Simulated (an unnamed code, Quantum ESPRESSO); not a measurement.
# STM maps of 2H-TaSeTe, 1 layer, part 3 of 6

What would a tunnelling microscope show on 2H-TaSeTe, 1 layer at either bias?

Quantum ESPRESSO 7.5; plane-wave DFT, PBE, GBRV ultrasoft pseudopotentials; geometry and cross-check by the unnamed code with PAW datasets.

So far. Step 2 (Relaxation with the unnamed code): The relaxation lowers the energy by 87 meV an atom. Step 4 (Electrostatic potential): The vacuum slopes by 14 meV/Å, alike on both sides: the field of the images of an uncorrected polar slab, so these levels are no clean work functions.

## (5) Denser mesh at fixed density

An energy window needs more k-points and empty bands than the ground state, and tightly converged tails in the vacuum.

nscf.in reads:

```
&control
  prefix = 'nscf'
  outdir = './out'
  pseudo_dir = './pseudo'
  calculation = 'nscf'
/
&system
  ibrav = 0
  nat = 3
  ntyp = 3
  ecutwfc = 40
  ecutrho = 200
  occupations = 'smearing'
  smearing = 'gaussian'
  degauss = 0.01
  nbnd = 20
  nspin = 2
  starting_magnetization(2) = 0.17
/
&electrons
  conv_thr = 1e-09
  mixing_beta = 0.4
  electron_maxstep = 120
  mixing_mode = 'local-TF'
  diago_full_acc = .true.
/
ATOMIC_SPECIES
  Te  127.6000  te_pbe_v1.uspp.F.UPF
  Ta  180.9479  ta_pbe_v1.uspp.F.UPF
  Se  78.9710  se_pbe_v1.uspp.F.UPF
CELL_PARAMETERS angstrom
  3.72226000000539 0.00000000000000 0.00000000000000
  -1.86113000000269 3.22357171949533 0.00000000000000
  0.00000000000000 0.00000000000000 19.70744185140000
ATOMIC_POSITIONS crystal
  Te  0.333333333333 0.666666666667 0.413053050356
  Ta  0.000000000000 -0.000000000000 0.507979793426
  Se  0.333333333333 0.666666666667 0.585963743318
K_POINTS automatic
  18 18 1 0 0 0
```

Started as:

```bash
cp -r out/scf.save out/nscf.save
cp out/scf.xml out/nscf.xml
OMP_NUM_THREADS=1 mpirun -n 4 pw.x -nk 1 -in nscf.in > nscf.out
```

The program printed:

```text
[banner, memory and clock lines left out]
Program PWSCF v.7.5 starts
[citation notice left out]

[...]
Message from routine setup:
[...]
bravais-lattice index     =            0
     lattice parameter (alat)  =       7.0341  a.u.
     unit-cell volume          =    1595.7722 (a.u.)^3
     number of atoms/cell      =            3
     number of atomic types    =            3
     number of electrons       =        25.00
     number of Kohn-Sham states=           20
     kinetic-energy cutoff     =      40.0000  Ry
     charge density cutoff     =     200.0000  Ry
     Exchange-correlation= SLA  PW   PBE  PBE
                           (   1   4   3   4   0   0   0)

[...]
PseudoPot. # 1 for Te read from file:
     ./pseudo/te_pbe_v1.uspp.F.UPF
     Pseudo is Ultrasoft + core correction, Zval =  6.0
     Generated by new atomic code, or converted to UPF format
     Using radial grid of  891 points,  5 beta functions with:
                l(1) =   0
                l(2) =   0
                l(3) =   1
                l(4) =   1
                l(5) =   2
     Q(r) pseudized with  6 coefficients,  rinner =    1.800   1.800   1.800
                                                       1.800   1.800

     PseudoPot. # 2 for Ta read from file:
     ./pseudo/ta_pbe_v1.uspp.F.UPF
     Pseudo is Ultrasoft + core correction, Zval = 13.0
     Generated by new atomic code, or converted to UPF format
     Using radial grid of  921 points,  7 beta functions with:
                l(1) =   0
                l(2) =   0
                l(3) =   1
                l(4) =   1
                l(5) =   2
                l(6) =   2
                l(7) =   3
     Q(r) pseudized with  6 coefficients,  rinner =    1.300   1.300   1.300
                                                       1.300   1.300   1.300
                                                       1.300

     PseudoPot. # 3 for Se read from file:
     ./pseudo/se_pbe_v1.uspp.F.UPF
     Pseudo is Ultrasoft + core correction, Zval =  6.0
     Generated by new atomic code, or converted to UPF format
     Using radial grid of  877 points,  6 beta functions with:
                l(1) =   0
                l(2) =   0
                l(3) =   1
                l(4) =   1
                l(5) =   2
                l(6) =   2
     Q(r) pseudized with  8 coefficients,  rinner =    1.300   1.300   1.300
                                                       1.300   1.300

     atomic species   valence    mass     pseudopotential
     Te                6.00   127.60000     Te( 1.00)
     Ta               13.00   180.94790     Ta( 1.00)
     Se                6.00    78.97100     Se( 1.00)

     Starting magnetic structure
     atomic species   magnetization
     Te              0.000
     Ta              0.170
     Se              0.000

      6 Sym. Ops. (no inversion) found

[...]
number of k points=    37  Gaussian smearing, width (Ry)=  0.0100
[...]
Dense  grid:    76235 G-vectors     FFT dimensions: (  32,  32, 180)

     Smooth grid:    54527 G-vectors     FFT dimensions: (  30,  30, 150)

     Generating pointlists ...
     new r_m :   0.3158 (alat units)  2.2210 (a.u.) for type    1
     new r_m :   0.2928 (alat units)  2.0595 (a.u.) for type    2
     new r_m :   0.2928 (alat units)  2.0595 (a.u.) for type    3

     The potential is recalculated from file :
     ./out/nscf.save/charge-density

     negative rho (up, down):  4.960E-02 4.966E-02
     Starting wfcs are   21 randomized atomic wfcs

     Band Structure Calculation
     Davidson diagonalization with overlap
     c_bands:  1 eigenvalues not converged
     c_bands:  1 eigenvalues not converged
     c_bands:  1 eigenvalues not converged

     ethr =  4.00E-12,  avg # of iterations = 91.8

     End of band structure calculation

 ------ SPIN UP ------------

          k = 0.0000 0.0000 0.0000 (  6729 PWs)   bands (ev):

   -69.1475 -35.5718 -35.5718 -35.5364 -14.0802 -12.1090  -5.6347  -3.0297
    -3.0297  -2.0146  -1.3895  -1.3895   0.1705   2.1122   2.1122   2.4245
     2.4245   2.7916   3.9784   4.1667

          k = 0.0000 0.0642 0.0000 (  6763 PWs)   bands (ev):

   -69.1474 -35.5745 -35.5725 -35.5361 -14.0554 -12.0853  -5.5939  -3.1519
    -3.0160  -2.0365  -1.4395  -1.4362   0.1279   2.0274   2.1708   2.2563
     2.3849   3.0305   4.0398   4.2182

[...]
the Fermi energy is    -0.5967 ev
     (compare with:    -0.5967 eV, computed in scf)

[...]
```

Hardware: 4 MPI ranks of Arm Neoverse V1, shared host.

Routines nest. By routine:

```csv
routine,calls
PWSCF,1
electrons,1
c_bands,1
cegterg,371
h_psi,7235
vloc_psi,7235
fftw,190406
h_psi:calbec,7235
calbec,7235
add_vuspsi,7235
s_psi,7235
cdiaghg,6864
g_psi,6790
init_run,1
```

## (6) States from -1 to 0 eV

plot_num = 10 sums |ψ|² between emin and emax. In the Tersoff-Hamann picture the current is taken as proportional to this sum, best at low bias; filled states show at negative sample bias.

ildos0.in reads:

```
&inputpp
  prefix = 'nscf'
  outdir = './out'
  filplot = 'ildos0.dat'
  plot_num = 10
  emin = -1.5967
  emax = -0.5967
/
```

Started as:

```bash
OMP_NUM_THREADS=1 mpirun -n 4 pp.x -in ildos0.in > ildos0.out
```

The program printed:

```text
[banner, memory and clock lines left out]
Program POST-PROC v.7.5 starts

          URL

     ./out/nscf.save/

     IMPORTANT: XC functional enforced from input :
     Exchange-correlation= PBE
                           (   1   4   3   4   0   0   0)
     Any further DFT definition will be discarded
     Please, verify this is what you really want

     negative rho (up, down):  4.960E-02 4.966E-02

     Calling punch_plot, plot_num =  10
     Writing data to file  ildos0.dat
     Message from routine chdens:
     namelist plot not found or invalid, exiting
```

Numbers from this step:

```
corrugation, -1 to 0 eV, current set at 2.5 Å                                   : 0.8100 Å
corrugation, -1 to 0 eV, current set at 3.5 Å                                   : 0.5691 Å
decay constant κ of the states from -1 to 0 eV (the density falls as exp(−2κz)) : 1.326 Å⁻¹
```

Window -1 to 0 eV. The planar mean of the window's density by height over the top atom:

```csv
height over the top atom (Å),planar mean of the window's density (e/Å³)
1.50,0.00241
1.70,0.00144
1.90,8.5e-4
2.10,5.0e-4
2.30,3.0e-4
2.50,1.8e-4
2.70,1.0e-4
2.90,6.1e-5
3.10,3.6e-5
3.30,2.1e-5
3.50,1.2e-5
3.70,7.1e-6
3.90,4.3e-6
4.10,2.7e-6
4.30,1.7e-6
4.50,9.8e-7
4.70,4.6e-7
4.90,1.6e-7
```

Density over a1 and a2. Window -1 to 0 eV about the Fermi level; constant height, 2.5 Å over the top atom.

Ten even steps from '0' (0.60 × 1e-4 e/Å³) to '9' (4.40 × 1e-4 e/Å³), each cell a mean:
```
00000111223344444444332211000000
00001122334455555554432211000000
00011233455667766655433211000000
01122345567778777665433211000000
11233456778889887765432211000000
12334567889999987765432211000011
23345678999999987654332111000111
33456788999999876554322111111112
34556788999998766543221111111122
34566788888877655432211111111223
34566777887766544322111111111223
34556666666554433221111111111223
34455555555443322211111011111223
33344444443332221111100011111222
22333333332222111111000011111122
22222222221111111110000111111111
11111111111111111111111111111111
00010000000111111111111111110000
00000000000111111111111111000000
00000000001111122222211111000000
00000000111122222322222111000000
00000001112233333333322211000000
```
Columns: a1 from 0 to 0.969; rows upwards: a2 from 0 to 0.969.

Tip height over the top atom over a1 and a2. Window -1 to 0 eV about the Fermi level; constant current, set by the mean density at 2.5 Å.

Ten even steps from '0' (2.00 Å) to '9' (2.80 Å), each cell a mean:
```
00012344566677777777665543321000
01123455667788888877766543321000
12344567778888888887766543321001
23455677888999998888766543221111
34566788899999999888766543221122
45677889999999999887765543222233
56678899999999999887765443222334
66788899999999998877655433223345
67788999999999988776654332233455
67788999999999887766543332334456
77788899999988877665443222334556
67788888888887766554332222344556
67777888887776665443322222344556
66677777776665544332222222344555
56666666665554433322222222334455
45555555544443332222222222333444
44444444433333222222222222333333
23333322222223333333333332222222
11111122222233334444443333222221
00001111223344445555544433221111
00000112334455566665554443221100
00001223445566666666655443221000
```
Columns: a1 from 0 to 0.969; rows upwards: a2 from 0 to 0.969.

Density over a1 and a2. Window -1 to 0 eV about the Fermi level; constant height, 3.5 Å over the top atom.

Values in units of 1e-5 e/Å³, 12 rows by 16 columns, each cell a mean:
```
0.5 0.6 0.8 1.0 1.4 1.4 1.5 1.8 1.7 1.4 1.5 1.2 0.9 0.7 0.5 0.5
0.7 0.9 1.1 1.3 1.6 1.6 1.8 1.9 1.6 1.6 1.4 1.2 0.9 0.7 0.6 0.6
1.0 1.2 1.4 1.6 1.8 2.0 2.2 2.0 1.9 1.6 1.4 1.2 0.9 0.8 0.7 0.8
1.3 1.6 1.6 1.8 2.0 2.2 2.2 2.0 1.7 1.5 1.5 1.3 1.1 0.9 1.0 1.2
1.3 1.6 1.8 2.1 2.2 2.2 2.2 1.9 1.6 1.3 1.2 1.2 1.0 0.9 1.1 1.2
1.6 1.8 1.8 1.9 1.9 1.8 1.8 1.9 1.7 1.3 0.9 0.9 1.0 0.9 1.0 1.4
1.4 1.5 1.6 1.7 1.7 1.5 1.4 1.4 1.4 1.2 1.1 1.0 1.0 1.1 1.3 1.4
1.3 1.5 1.4 1.4 1.5 1.4 1.2 1.0 0.9 1.1 1.2 1.1 1.1 1.0 1.0 1.2
1.2 1.1 1.1 1.1 1.2 1.3 1.2 0.9 1.0 1.1 1.2 1.0 1.0 0.9 1.1 1.2
0.8 0.7 0.8 0.8 0.9 1.0 0.9 1.0 0.9 1.2 1.0 0.9 1.0 0.9 1.0 0.8
0.6 0.5 0.6 0.7 0.9 1.1 1.2 1.0 1.2 1.3 1.0 1.1 1.1 0.9 0.7 0.6
0.4 0.5 0.6 0.7 1.0 1.3 1.2 1.3 1.6 1.3 1.2 1.3 1.0 0.7 0.6 0.5
```
Columns: a1 from 0 to 0.969; rows upwards: a2 from 0 to 0.969.

Tip height over the top atom over a1 and a2. Window -1 to 0 eV about the Fermi level; constant current, set by the mean density at 3.5 Å.

Ten even steps from '0' (3.21 Å) to '9' (3.75 Å), each cell a mean:
```
00013333655575666657555533330000
00233334566777667776655333320000
13333455668887778886655333331001
33334657678878788777565333333123
34455578778878788788555433332233
46566777888999888776655633323233
65667888888988888886656543223345
56678887999999788877555544334555
76677797988979777657554544445455
56677787888877766655544445444455
56678888888887666664434434444456
56688877778876556665433333445666
77666778666677555644433333535555
55666555666555444443353533544455
55555655555554444333443433444455
55433334555555444333453334445555
33333333334444443333333334444343
33333333332334444345434444333233
12212232322444444544444444323233
00000132323454444664444543232211
00000133335555556665555543333000
10000233355557556657556533331000
```
Columns: a1 from 0 to 0.969; rows upwards: a2 from 0 to 0.969.

Density of the states in the window in the ca plane at fractional y = 0.667, with atoms of Te and Se within 0.2 Å of it.

Values in units of 1e-2 Å⁻³, 6 rows by 16 columns, each cell a mean:
```
0.0 0.0 0.0 0.0 0.0 0.1 0.3 1.0 2.5 5.0 1.2 0.3 0.1 0.0 0.0 0.0
0.0 0.0 0.0 0.0 0.0 0.1 0.6 1.5 2.7 4.1 1.2 0.5 0.1 0.0 0.0 0.0
0.0 0.0 0.0 0.0 0.0 0.4 2.1 2.7 2.5 1.8 2.0 2.0 0.3 0.0 0.0 0.0
0.0 0.0 0.0 0.0 0.0 0.6 2.7 2.1 1.2 1.2 3.5 3.6 0.7 0.0 0.0 0.0
0.0 0.0 0.0 0.0 0.0 0.5 2.7 2.0 1.7 1.3 2.6 3.3 0.6 0.0 0.0 0.0
0.0 0.0 0.0 0.0 0.0 0.3 1.5 2.8 2.8 2.5 1.7 1.3 0.2 0.0 0.0 0.0
```
Columns run along c (16.0 Å, from fractional 0.05 to 0.87 of the cell), rows up along a (3.7 Å). Atoms in or near the plane, at fractional coordinates: Te at (0.41, 0.33), Se at (0.59, 0.33).

Shared out to the nearest atoms, the density of the states in the window (by size) has 53 % on Ta; its largest share on one atom is 53 % (Ta2), and it takes 2 of the 3 atoms to pass 80 %.

(Part 3 of 6 ends here.)

[Logs are printed without paths, hosts, clocks, repeated set-up lines and the standing remarks that a program may print on its own settings, such as how far it seeks lower states.]

[Hosts, paths, dates, database ids (printed as entryN), source tags and the programs' standing remarks are cut or masked in the printed files.]

[Maps of the electrostatic potential energy from the unnamed code leave out the sawtooth potential of an applied field or a dipole correction, so their vacuum need not be flat; planar profiles and work functions include it.]
